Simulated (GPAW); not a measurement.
# Calculated records

## Cl/Pt(111): work function by functional and basis

The cell holds 5 atoms: 4 Pt and 1 Cl. Its edges and angles: a = 2.772 Å, b = 2.772 Å, c = 25.289 Å, α = 90.0°, β = 90.0°, γ = 60.0°. Vacuum lies along c.

```xyz
5
Lattice="2.7719 0.0000 0.0000 1.3859 2.4005 0.0000 0.0000 0.0000 25.2886" Properties=species:S:1:pos:R:3
Pt    0.0000    0.0000    8.0000
Pt    1.3859    0.8002   10.2632
Pt    2.7719    1.6003   12.5755
Pt    0.0000    0.0000   14.8885
Cl    0.0000    0.0000   17.2066
```

| Item | Value |
| --- | --- |
| method | GPAW, PAW setups; slab in vacuum (and 2 further levels or steps) |
| program | GPAW 26.7.0 |
| settings of one run | mode pw, cutoff 400 eV, PBE, k mesh (13, 13), fermi-dirac smearing, smearing width 0.1 eV, nbands 160, dipole on, probe 5.8 Å |
| cost | 10 runs, 49 min in all on 1 thread of Intel Xeon Platinum 8488C (Sapphire Rapids), shared host (the runs of this entry) |
| notes | The in-plane lattice was kept as typed, which isn’t the functional’s own and leaves some strain; spin-orbit coupling and temperature are left out. |
| work function, upper and lower face | 5.223 and 5.690 eV |
| dipole along the normal | 0.0173 e Å |

With plane waves and PBE the work function is 5.22 eV on the upper face and 5.69 eV on the lower. The two faces differ by 0.47 eV, the step that the slab's dipole makes (e p/(ε0 A) gives 0.47 eV), so the dipole layer is needed.

[Logs are printed without paths, hosts, clocks, repeated set-up lines and the standing remarks that a program may print on its own settings, such as how far it seeks lower states.]

[Hosts, paths, dates, database ids (printed as entryN), source tags and the programs' standing remarks are cut or masked in the printed files.]
